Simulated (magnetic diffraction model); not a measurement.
## Solving a magnetic structure from powder neutron data: Tb₄Ga₁₅Pt

Space group R-3m (no. 166), a = 6.0860 Å, c = 36.7230 Å.

```
site  atom       x       y       z
  3a    Pt       0       0       0
  6c    Tb     1/3     2/3  0.2665
  6c    Tb     2/3     1/3  0.2021
 18h    Ga  0.8448  0.6895  0.2676
 18h    Ga  0.1618  0.3237  0.1999
  9e    Ga     1/2     1/2       0
```

The compound is invented for this exercise: a known structure type with other elements, its cell scaled to their sizes and not relaxed.

Only Tb is taken to order (form factors of Tb3+); orders and moment sizes are assumed, and not adapted to the symmetry. Radiation: neutrons of λ = 2.52 Å, 5° to 70°; isotropic B of 0.1 Å² (Pt), 0.1 Å² (Tb) and 0.12 Å² (Ga). Simulated constant-wavelength pattern: nuclear and magnetic terms add, the magnetic one as |2.695 fm × Σ f S⊥ exp(2πi Q·r) exp(−B s²)|², summed over all Q at one angle with the factor 1/(sin²θ cos θ). For collinear order S is the moment m, which repeats by lattice and centring translations R with the sign exp(−2πi k·R). Free-ion form factors, Sears's scattering lengths of 1992, no absorption; a label names one of the reflections at its angle. The strongest nuclear line in the range is 100, and lines under 0.2 are left out.

Above the ordering temperature:

```
2θ (°)     index      I
 11.82   (0 0 3)    0.8
 28.80   (0 1 2)    0.3
 32.00   (1 0 4)    0.6
 34.23   (0 1 5)    0.2
 39.62   (1 0 7)    0.7
 42.69   (0 1 8)    0.6
 49.44  (1 0 10)    0.5
 53.07  (0 1 11)    0.2
 57.29   (0 2 1)    6.7
 57.77   (2 0 2)   20.9
 59.66   (0 2 4)   57.1
 60.80  (1 0 13)    0.5
 61.06   (2 0 5)   36.4
 61.95  (0 0 15)   74.3
 62.20   (1 1 9)    0.3
 64.69   (0 2 7)   96.4
 66.91   (2 0 8)  100.0
```

Below it (cell unchanged):

| 2θ (°) | I |
| --- | --- |
| 11.82 | 51.4 |
| 23.76 | 41.2 |
| 27.95 | 33.5 |
| 28.80 | 30.5 |
| 32.00 | 17.9 |
| 34.23 | 40.8 |
| 35.97 | 15.8 |
| 39.62 | 7.4 |
| 42.69 | 3.8 |
| 48.63 | 1.7 |
| 48.92 | 8.5 |
| 49.44 | 25.6 |
| 50.51 | 8.0 |
| 53.07 | 9.6 |
| 55.09 | 24.6 |
| 57.29 | 13.7 |
| 57.77 | 27.3 |
| 59.66 | 61.0 |
| 60.80 | 9.8 |
| 61.06 | 46.0 |
| 61.95 | 77.7 |
| 62.20 | 19.8 |
| 64.69 | 98.2 |
| 64.90 | 11.0 |
| 66.91 | 101.0 |

**Question.** Find the propagation vector, then choose among these models:
A. collinear moments along [100], 7.1 μB on Tb; signs + at (1/3, 2/3, 0.2665), + at (1/3, 2/3, 0.0668), + at (2/3, 1/3, 0.2021), − at (0, 0, 0.1312)
B. collinear moments along [120], 7.1 μB on Tb; signs + at (1/3, 2/3, 0.2665), + at (1/3, 2/3, 0.0668), + at (2/3, 1/3, 0.2021), − at (0, 0, 0.1312)
C. collinear moments along [120], 7.1 μB on Tb; signs + at (1/3, 2/3, 0.2665), − at (1/3, 2/3, 0.0668), + at (2/3, 1/3, 0.2021), + at (0, 0, 0.1312)
D. collinear moments along [100], 7.1 μB on Tb; signs + at (1/3, 2/3, 0.2665), − at (1/3, 2/3, 0.0668), + at (2/3, 1/3, 0.2021), + at (0, 0, 0.1312)

No line moves, and magnetic intensity falls on nuclear lines such as the one at 11.82°; new lines at (0 0 12), (1 1 6) and (0 1 14) have whole indices that obey the lattice centring, at places with no nuclear intensity to speak of, so the magnetic cell equals the chemical primitive cell: k = 0.

Magnetic intensity, observed (below minus above) and for each model:

| 2θ (°) | index | observed | A | B | C | D |
| --- | --- | --- | --- | --- | --- | --- |
| 11.82 | (0 0 3) | 50.7 | 50.7 | 50.7 | 161.7 | 161.7 |
| 23.76 | (0 0 6) | 41.1 | 41.1 | 41.1 | 10.1 | 10.1 |
| 34.23 | (0 1 5) | 40.5 | 40.5 | 40.5 | 7.4 | 7.4 |
| 39.62 | (1 0 7) | 6.7 | 6.7 | 6.7 | 32.7 | 32.7 |
| 42.69 | (0 1 8) | 3.2 | 3.2 | 3.2 | 31.7 | 31.7 |
| 49.44 | (1 0 10) | 25.1 | 25.1 | 25.1 | 2.0 | 2.0 |
| 50.51 | (1 1 3) | 7.8 | 7.8 | 7.8 | 24.9 | 24.9 |
| 55.09 | (1 1 6) | 24.6 | 24.6 | 24.6 | 6.0 | 6.0 |

Models A and B match alike on every line, so these data can't choose among them (such ties are often domains of one structure).

The structure used: k = (0 0 0), collinear moments along [120], 7.1 μB on Tb; signs + at (1/3, 2/3, 0.2665), + at (1/3, 2/3, 0.0668), + at (2/3, 1/3, 0.2021), − at (0, 0, 0.1312).

[Logs are printed without paths, hosts, clocks, repeated set-up lines and the standing remarks that a program may print on its own settings, such as how far it seeks lower states.]
